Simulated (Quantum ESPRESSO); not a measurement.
# Core-hole calculation of the O K edge in GdO (F-43m)

Aim: the near-edge shape at the O K edge of GdO (F-43m), and what the core hole does to it.

Method: X-ray absorption near-edge structure, plane-wave PAW LDA, one-electron final states by a Lanczos continued fraction, without spin-orbit coupling, in Quantum ESPRESSO 7.5.

### 1. Starting point

It takes space group F-43m (No. 216, cubic). Conventional cell: a = 5.400 Å, b = 5.400 Å, c = 5.400 Å, α = 90.00°, β = 90.00°, γ = 90.00°. Nearest to Gd lie 4 O at 2.34 Å. O has 4 Gd at 2.34 Å nearest. Farther neighbours and most contacts between anions are not listed.

### 2. The field without a hole

A plain self-consistent run shows whether there is a gap, which decides the set-up of the core-hole run.

Input file scf.in:

```
&control
   calculation='scf', prefix='x', pseudo_dir='../pp', outdir='tmp', tprnfor=.true.
/
&system
   ibrav=0, nat=2, ntyp=2, nbnd=13
   ecutwfc=50, ecutrho=360
   occupations='smearing', smearing='mv', degauss=0.015
/
&electrons
   conv_thr=2.0e-08, electron_maxstep=120
   mixing_beta=0.5
/
ATOMIC_SPECIES
Gd 1.0 Gd.lda-spdn-kjpaw.UPF
O3 1.0 O.lda-n-kjpaw.UPF
CELL_PARAMETERS angstrom
  0.00000000 2.70000000 2.70000000
  2.70000000 0.00000000 2.70000000
  2.70000000 2.70000000 0.00000000
ATOMIC_POSITIONS crystal
Gd   0.00000000 0.00000000 0.00000000
O3   0.75000000 0.75000000 0.75000000
K_POINTS automatic
9 9 9 0 0 0
```

Input file Gd.lda-spdn-kjpaw.ld1.in:

```
&input
   title='Gd', zed=64., rel=1, iswitch=3, dft='PZ',
   config='[Xe] 4f7.0 5d1.0 6s1.5 6p0.5'
/
&inputp
   file_pseudopw='Gd.lda-spdn-kjpaw.UPF', author='',
   lpaw=.true.,
   pseudotype=3,
   lloc=-1,
   rcloc=2.0,
   which_augfun='PSQ',
   rmatch_augfun_nc=.true.,
   nlcc=.true.,
   new_core_ps=.true.,
   rcore=1.1,
   tm=.true.,
   lgipaw_reconstruction=.true., use_paw_as_gipaw=.true.
/
6
5S  1  0  2.00  0.00  1.30  1.70  0.0
6S  2  0  1.50  0.00  1.30  1.70  0.0
5P  2  1  6.00  0.00  1.30  1.80  0.0
6P  3  1  0.50  0.00  1.30  1.80  0.0
5D  3  2  1.00  0.00  1.30  2.00  0.0
5D  3  2  0.00  2.00  1.30  2.00  0.0
```

Input file O.lda-n-kjpaw.ld1.in:

```
&input
   title='O', zed=8., rel=1, iswitch=3, dft='PZ',
   config='[He] 2s2 2p4'
/
&inputp
   file_pseudopw='O.lda-n-kjpaw.UPF', author='',
   lpaw=.true.,
   pseudotype=3,
   lloc=-1,
   rcloc=1.1,
   which_augfun='PSQ',
   rmatch_augfun_nc=.true.,
   nlcc=.true.,
   new_core_ps=.true.,
   rcore=0.7,
   tm=.true.,
   lgipaw_reconstruction=.true., use_paw_as_gipaw=.true.
/
4
2S  1  0  2.00  0.00  1.00  1.30  0.0
2S  1  0  0.00  1.00  1.00  1.30  0.0
2P  2  1  4.00  0.00  0.90  1.35  0.0
2P  2  1  0.00  0.05  0.90  1.35  0.0
```

Launch:

```console
OMP_NUM_THREADS=1 mpirun --oversubscribe --bind-to none -np 4 pw.x -nk 4 -in scf.in > scf.out
```

The log of the run:

```text
     [... banner and references ...]
using ibrav=0 with symmetry is DISCOURAGED, use correct ibrav instead

     G-vector sticks info
     --------------------

     Using Slab Decomposition

     bravais-lattice index     =            0
     lattice parameter (alat)  =       7.2157  a.u.
     unit-cell volume          =     265.6549 (a.u.)^3
     number of atoms/cell      =            2
     number of atomic types    =            2
     number of electrons       =        17.00
     number of Kohn-Sham states=           13
     kinetic-energy cutoff     =      50.0000  Ry
     charge density cutoff     =     360.0000  Ry
     scf convergence threshold =      2.0E-08
     mixing beta               =       0.5000
     number of iterations used =            8  plain     mixing
     Exchange-correlation= SLA  PZ   NOGX NOGC
                           (   1   1   0   0   0   0   0)

     celldm(1)=   7.215686  celldm(2)=   0.000000  celldm(3)=   0.000000
     celldm(4)=   0.000000  celldm(5)=   0.000000  celldm(6)=   0.000000

     crystal axes: (cart. coord. in units of alat)
               a(1) = (   0.000000   0.707107   0.707107 )
               a(2) = (   0.707107   0.000000   0.707107 )
               a(3) = (   0.707107   0.707107   0.000000 )

     reciprocal axes: (cart. coord. in units 2 pi/alat)
               b(1) = ( -0.707107  0.707107  0.707107 )
               b(2) = (  0.707107 -0.707107  0.707107 )
               b(3) = (  0.707107  0.707107 -0.707107 )

     PseudoPot. #1 for Gd:     Pseudo is Projector augmented-wave + core cor, Zval = 11.0

     ../pp/O.lda-n-kjpaw.UPF
     Pseudo is Projector augmented-wave + core cor, Zval =  6.0
     Shape of augmentation charge: PSQ
     Using radial grid of 1095 points,  4 beta functions with:
                l(1) =   0
                l(2) =   0
                l(3) =   1
                l(4) =   1
     Q(r) pseudized with 0 coefficients

     atomic species   valence    mass     pseudopotential
     Gd               11.00     1.00000     Gd( 1.00)
     O3                6.00     1.00000     O ( 1.00)

     24 Sym. Ops. (no inversion) found

   Cartesian axes

     site n.     atom                  positions (alat units)
         1        Gd     tau(   1) = (   0.0000000   0.0000000   0.0000000  )
         2        O3     tau(   2) = (   1.0606602   1.0606602   1.0606602  )

     number of k points=    35  Marzari-Vanderbilt smearing, width (Ry)=  0.0150
                       cart. coord. in units 2pi/alat
        k(    1) = (   0.0000000   0.0000000   0.0000000), wk =   0.0027435
        k(    2) = (   0.0785674   0.0785674  -0.0785674), wk =   0.0219479
        k(    3) = (   0.1571348   0.1571348  -0.1571348), wk =   0.0219479
        k(    4) = (   0.2357023   0.2357023  -0.2357023), wk =   0.0219479
        k(    5) = (   0.3142697   0.3142697  -0.3142697), wk =   0.0219479
[...]
k(   33) = (  -0.0785674  -0.5499719   0.7071068), wk =   0.0658436
        k(   34) = (  -0.0000000  -0.4714045   0.6285394), wk =   0.0658436
        k(   35) = (  -0.0785674  -0.3928371   0.7071068), wk =   0.0658436

     Dense  grid:    30731 G-vectors     FFT dimensions: (  45,  45,  45)

     Smooth grid:    12627 G-vectors     FFT dimensions: (  36,  36,  36)

     Initial potential from superposition of free atoms

     starting charge      16.9794, renormalised to      17.0000
     Starting wfcs are   17 randomized atomic wfcs
     Checking if some PAW data can be deallocated...

     per-process dynamical memory:    31.6 Mb

     Self-consistent Calculation

     iteration #  1     ecut=    50.00 Ry     beta= 0.50
     Davidson diagonalization with overlap
     ethr =  1.00E-02,  avg # of iterations =  2.0

     total energy              =    -582.60380638 Ry
     estimated scf accuracy    <       0.63107025 Ry

     iteration #  2     ecut=    50.00 Ry     beta= 0.50
[...]
estimated scf accuracy    <       0.02607747 Ry

     iteration #  5     ecut=    50.00 Ry     beta= 0.50
     Davidson diagonalization with overlap
     ethr =  6.54E-05,  avg # of iterations =  1.5

     total energy              =    -582.87968861 Ry
     estimated scf accuracy    <       0.00531981 Ry

[...]
total energy              =    -582.88030048 Ry
[...]
iteration # 12     ecut=    50.00 Ry     beta= 0.50
     Davidson diagonalization with overlap
     ethr =  2.09E-09,  avg # of iterations =  1.4

     total energy              =    -582.88030050 Ry
     estimated scf accuracy    <       0.00000008 Ry

     iteration # 13     ecut=    50.00 Ry     beta= 0.50
     Davidson diagonalization with overlap
     ethr =  4.68E-10,  avg # of iterations =  1.6

     total energy              =    -582.88030049 Ry
     estimated scf accuracy    <       0.00000007 Ry

     iteration # 14     ecut=    50.00 Ry     beta= 0.50
     Davidson diagonalization with overlap
     ethr =  4.23E-10,  avg # of iterations =  2.1

     End of self-consistent calculation

          k = 0.0000 0.0000 0.0000 (  1591 PWs)   bands (ev):

   -34.2633 -11.7247 -11.7247 -11.7247  -8.7456   4.7032   4.7032   4.7032
     8.4977  13.2198  13.2198  15.1342  15.1342

          k = 0.0786 0.0786-0.0786 (  1573 PWs)   bands (ev):

   -34.2585 -11.8769 -11.7347 -11.7347  -8.6066   4.6243   4.7574   4.7574
     8.9505  13.0026  13.0026  14.8763  15.4096

          k = 0.1571 0.1571-0.1571 (  1579 PWs)   bands (ev):

   -34.2463 -12.2092 -11.7596 -11.7596  -8.3150   4.5882   4.8872   4.8872
     9.9435  12.7483  12.7483  14.3605  15.7461

          k = 0.2357 0.2357-0.2357 (  1591 PWs)   bands (ev):

   -34.2325 -12.5271 -11.7878 -11.7878  -8.0554   4.7624   5.0195   5.0195
    10.7647  12.7812  12.7812  13.9197  15.6943

          k = 0.3143 0.3143-0.3143 (  1580 PWs)   bands (ev):

   -34.2234 -12.7116 -11.8060 -11.8060  -7.9158   4.9946   5.0956   5.0956
    11.0110  13.0063  13.0063  13.6133  15.3951

          k = 0.1571 0.0000-0.0000 (  1575 PWs)   bands (ev):

[...]
k =-0.2357-0.3928 0.3928 (  1579 PWs)   bands (ev):

[...]
k =-0.1571-0.3143 0.3143 (  1576 PWs)   bands (ev):

[...]
k =-0.0786-0.2357 0.2357 (  1583 PWs)   bands (ev):

[...]
k =-0.0000-0.1571 0.1571 (  1564 PWs)   bands (ev):

[...]
k =-0.1571-0.4714 0.4714 (  1580 PWs)   bands (ev):

[...]
k = 0.3143 0.1571-0.0000 (  1587 PWs)   bands (ev):

[...]
k = 0.3928 0.2357-0.0786 (  1584 PWs)   bands (ev):

[...]
k = 0.4714 0.1571-0.0000 (  1590 PWs)   bands (ev):

[...]
k = 0.0000-0.3143 0.4714 (  1581 PWs)   bands (ev):

[...]
k =-0.0786-0.5500 0.7071 (  1590 PWs)   bands (ev):

   -34.2101 -12.7770 -11.9817 -11.9331  -7.6367   4.3341   5.5996   5.7794
    10.2158  11.4730  14.2577  15.2967  15.9038

          k =-0.0000-0.4714 0.6285 (  1601 PWs)   bands (ev):

   -34.2090 -12.7580 -12.0468 -11.9254  -7.6057   4.5907   5.4235   5.7768
    10.1501  11.4686  13.8431  15.3075  16.1544

          k =-0.0786-0.3928 0.7071 (  1591 PWs)   bands (ev):

   -34.2096 -12.7333 -12.0598 -11.9309  -7.6064   4.8519   5.1350   5.7799
    10.2214  11.3704  13.8276  15.1779  16.2359

     the Fermi energy is    10.5361 ev

!    total energy              =    -582.88030049 Ry
     total all-electron energy =    -22677.392522 Ry
     estimated scf accuracy    <          7.5E-09 Ry
     smearing contrib. (-TS)   =      -0.00003319 Ry
     internal energy E=F+TS    =    -582.88026730 Ry

     The total energy is F=E-TS. E is the sum of the following terms:
     one-electron contribution =     -25.53422364 Ry
     hartree contribution      =      21.83630127 Ry
     xc contribution           =     -69.84320594 Ry
     ewald contribution        =     -80.91304705 Ry
     one-center paw contrib.   =    -428.42609193 Ry

     convergence has been achieved in  14 iterations

     Forces acting on atoms (cartesian axes, Ry/au):

     atom    1 type  1   force =     0.00000000    0.00000000    0.00000000
     atom    2 type  2   force =     0.00000000    0.00000000    0.00000000

     Total force =     0.000000     Total SCF correction =     0.000000

     XML data file, charge density, pseudopotentials, collected wavefunctions

=------------------------------------------------------------------------------=
   JOB DONE.
=------------------------------------------------------------------------------=
```

Wall time 5.7 s (4 MPI ranks of Intel Xeon Platinum 8375C at 2.90GHz (Ice Lake), shared host); peak memory 0.09 GiB; 22 s of CPU time.

Absorbing atoms carry a label of their own (element plus a letter or digit), as the spectrum program needs them as separate species.

The mesh shows no gap, so the system is treated as a metal and the core electron is put at the Fermi level (neutral cell).

### 3. Spectrum without a core hole, O atom 2

Without a hole the spectrum is the empty density of states of the right symmetry on the absorber, weighted by matrix elements. It needs only the small cell and serves as the baseline.

The absorber has 4 Gd at 2.34 Å (tetrahedral, site symmetry -43m).

Input file xspectra.in:

```
&input_xspectra
   calculation='xanes_dipole', edge='K'
   prefix='x', outdir='tmp', xiabs=2, xe0=10.5361
   xonly_plot=.false., x_save_file='xanes.sav'
   xniter=3000, xcheck_conv=20, xerror=0.005
   xcoordcrys=.false., xepsilon(1)=1, xepsilon(2)=0, xepsilon(3)=0
/
&plot
   xnepoint=413, xemin=-10, xemax=45, terminator=.true., cut_occ_states=.true.
   xgamma=0.4
/
&pseudos
   filecore='../O.wfc'
/
&cut_occ
   cut_desmooth=0.1, cut_stepl=0.05, cut_stepu=0.05, cut_ierror=1e-5
/
9 9 9 0 0 0
```

Launch:

```console
OMP_NUM_THREADS=1 mpirun --oversubscribe --bind-to none -np 4 xspectra.x -nk 4 -in xspectra.in > xspectra.out
```

The log of the run:

```text
     [... banner and references ...]
Reading input_file

     calculation: xanes_dipole

     xepsilon  [cartesian coordinates]:   1.000000   0.000000   0.000000

     xonly_plot: FALSE
        => complete calculation: Lanczos + spectrum plot

     filecore (core-wavefunction file): ../O.wfc

     main plot parameters:
        cut_occ_states: TRUE
        gamma_mode:  constant
        -> using xgamma [eV]:  0.40
        xemin [eV]: -10.00
        xemax [eV]:  45.00
        xnepoint:  413
        xe0 [eV]:  10.536100 (energy zero read in input file)

[...]
Results of STEP 1 successfully written in x_save_file
     x_save_file name:
     ->  xanes.sav
     x_save_file version:  2

     ... End STEP 1 ...

     ... Begin STEP 2 ...

     The spectrum is calculated using the following parameters:
        xe0 [eV]:   10.5361
        the occupied states are elimintate from the spectrum
        xemin [eV]: -10.00
        xemax [eV]:  45.00
        xnepoint:  413
        constant broadening parameter [eV]:    0.400
        Core level energy [eV]:  -543.1
         (from electron binding energy of neutral atoms in X-ray data booklet)

     Cross-section successfully written in xanes.dat

     ... End STEP 2 ...

                                END JOB XSpectra
```

Run time: 33 s. Hardware: 4 MPI ranks; peak memory 0.1 GiB.

The O K spectrum, O atom 2, no core hole (energy from the energy zero of the input (xe0, at the border of filled and empty states); intensity scaled to a mean of 1 over the first 20 eV; the points at xe0, where the cut of filled states can leave a spike, are interpolated):

```tsv
E (eV)	intensity
-2.0	0.09
-1.5	0.13
-1.0	0.21
-0.5	0.41
0.0	1.05
0.5	1.53
1.0	2.01
1.5	1.41
2.0	0.93
2.5	0.88
3.0	0.84
3.5	0.80
4.0	0.96
4.5	1.40
5.0	2.61
5.5	2.50
6.0	1.28
6.5	0.77
7.0	0.60
7.5	0.73
8.0	0.91
8.5	0.91
9.0	0.69
9.5	0.65
10.0	0.90
10.5	1.13
11.0	0.96
11.5	0.87
12.0	0.76
12.5	0.82
13.0	0.91
13.5	1.00
14.0	1.01
14.5	0.84
15.0	0.53
15.5	0.64
16.0	0.90
16.5	0.79
17.0	0.75
17.5	0.79
18.0	0.93
18.5	0.95
19.0	0.67
19.5	0.52
20.0	0.55
20.5	0.60
21.0	0.54
21.5	0.51
22.0	0.63
22.5	0.72
23.0	0.76
23.5	0.84
24.0	0.85
24.5	0.85
25.0	0.74
25.5	0.68
26.0	0.68
26.5	0.57
27.0	0.62
27.5	0.76
28.0	0.72
28.5	0.74
29.0	0.65
29.5	0.58
30.0	0.51
30.5	0.47
31.0	0.50
31.5	0.58
32.0	0.73
```

Main maxima below 24 eV (height): 1.1 eV (2.04), 5.2 eV (2.92), 8.4 eV (0.94), 10.4 eV (1.13), 14.2 eV (1.02) and 18.3 eV (0.99). A K edge sees empty p states on the absorber.

### 4. Another broadening

The final state's lifetime shortens with energy, so measured features broaden above the edge; the saved Lanczos coefficients are redrawn with a width that grows.

Input file xspectra_plot.in:

```
&input_xspectra
   calculation='xanes_dipole', edge='K'
   prefix='x', outdir='tmp', xiabs=2, xe0=10.5361
   xonly_plot=.true., x_save_file='xanes.sav'
   xniter=3000, xcheck_conv=20, xerror=0.005
   xcoordcrys=.false., xepsilon(1)=1, xepsilon(2)=0, xepsilon(3)=0
/
&plot
   xnepoint=413, xemin=-10, xemax=45, terminator=.true., cut_occ_states=.true.
   gamma_mode='variable', gamma_energy(1)=4, gamma_energy(2)=25, gamma_value(1)=0.3, gamma_value(2)=2.5
/
&pseudos
   filecore='../O.wfc'
/
&cut_occ
   cut_desmooth=0.1, cut_stepl=0.05, cut_stepu=0.05, cut_ierror=1e-5
/
9 9 9 0 0 0
```

Launch:

```console
OMP_NUM_THREADS=1 xspectra.x -in xspectra_plot.in > xspectra_plot.out
```

The log of the run:

```text
     [... banner and references ...]
Reading input_file
     -------------------------------------------------------------------------

     calculation: xanes_dipole

     xonly_plot: TRUE
        => only the spectrum plot

     main plot parameters:
        cut_occ_states: TRUE
        gamma_mode:  variable
        -> first, constant up to point ( 4.00, 0.30) [eV]
        -> then, linear up to point (25.00, 2.50) [eV]
        -> finally, constant up to xemax
        xemin [eV]: -10.00
        xemax [eV]:  45.00
        xnepoint:  413
[...]
xemin [eV]: -10.00
        xemax [eV]:  45.00
        xnepoint:  413
        energy-dependent broadening parameter:
         -> first, constant up to point ( 4.00, 0.30) [eV]
         -> then, linear up to point (25.00, 2.50) [eV]
         -> finally, constant up to xemax
        Core level energy [eV]:  -543.1
         (from electron binding energy of neutral atoms in X-ray data booklet)

     Cross-section successfully written in xanes.dat

     -------------------------------------------------------------------------
                                END JOB XSpectra
     -------------------------------------------------------------------------
[key lines of the parts left out:]
Fermi level [eV]:  10.8701
```

The job ended after 7.3 s (1 MPI rank; peak memory 0.08 GiB).

With a Lorentzian half width 0.3 eV up to 4 eV, rising linearly to 2.5 eV at 25 eV, the maxima are 0.4 eV (1.63), 1.1 eV (2.39), 2.7 eV (0.93), 5.2 eV (2.84), 8.2 eV (0.88) and 10.6 eV (0.93).

### 5. Supercell without a hole, the energy reference

The photon energy needs a difference of total energies, so the cell and mesh of the coming hole run are first run without a hole.

Input file scf.in:

```
&control
   calculation='scf', prefix='x', pseudo_dir='../pp', outdir='tmp', tprnfor=.true.
/
&system
   ibrav=0, nat=8, ntyp=2, nbnd=42
   ecutwfc=50, ecutrho=360
   occupations='smearing', smearing='mv', degauss=0.015
/
&electrons
   conv_thr=8.0e-08, electron_maxstep=120
   mixing_beta=0.5
/
ATOMIC_SPECIES
Gd 1.0 Gd.lda-spdn-kjpaw.UPF
O 1.0 O.lda-n-kjpaw.UPF
CELL_PARAMETERS angstrom
  0.00000000 -5.40000000 0.00000000
  -5.40000000 0.00000000 0.00000000
  0.00000000 0.00000000 -5.40000000
ATOMIC_POSITIONS crystal
Gd   0.00000000 0.00000000 0.00000000
Gd   0.50000000 0.00000000 0.50000000
Gd   0.00000000 0.50000000 0.50000000
Gd   0.50000000 0.50000000 0.00000000
O    0.25000000 0.25000000 0.25000000
O    0.75000000 0.25000000 0.75000000
O    0.25000000 0.75000000 0.75000000
O    0.75000000 0.75000000 0.25000000
K_POINTS automatic
5 5 5 0 0 0
```

Launch:

```console
OMP_NUM_THREADS=1 mpirun --oversubscribe --bind-to none -np 4 pw.x -nk 4 -in scf.in > scf.out
```

The log of the run:

```text
     [... banner and references ...]
[banner, memory and clock lines left out]
Found identity + ( -0.5000  0.0000 -0.5000) symmetry
     This is a supercell, fractional translations are disabled
     using ibrav=0 with symmetry is DISCOURAGED, use correct ibrav instead

     G-vector sticks info

     bravais-lattice index     =            0
     lattice parameter (alat)  =      10.2045  a.u.
     unit-cell volume          =    1062.6197 (a.u.)^3
[...]
atom    3 type  1   force =    -0.00000000   -0.00000000   -0.00000000
[...]
atom    7 type  2   force =     0.00000083   -0.00000083    0.00000083
     atom    8 type  2   force =     0.00000083    0.00000083   -0.00000083

     Total force =     0.000003     Total SCF correction =     0.000106
     SCF correction compared to forces is large: reduce conv_thr to get better values

     XML data file, charge density, pseudopotentials, collected wavefunctions
[key lines of the parts left out:]
!    total energy              =   -2331.51975950 Ry
the Fermi energy is    10.4992 ev
convergence has been achieved in  17 iterations
```

Run time: 23 s. Hardware: 4 MPI ranks; peak memory 0.23 GiB.

Reference energy: -1234166.554 eV with the cores included.

(Continued in part 2 of 3.)

[Banner, clock and machine lines of the logs are left out without a mark of their own.]

[Logs are printed without paths, hosts, clocks, repeated set-up lines and the standing remarks that a program may print on its own settings, such as how far it seeks lower states.]

[Hosts, paths, dates, database ids (printed as entryN), source tags and the programs' standing remarks are cut or masked in the printed files.]

[Lists of maxima count a maximum above −3 eV only where it reaches 4 % of the highest in the window and stands out from its surroundings by 2 % of it (1.5 % where it reaches 55 %); shoulders and weaker maxima are passed over, and of the rest the first, up to two pre-edge ones and the few strongest are named.]
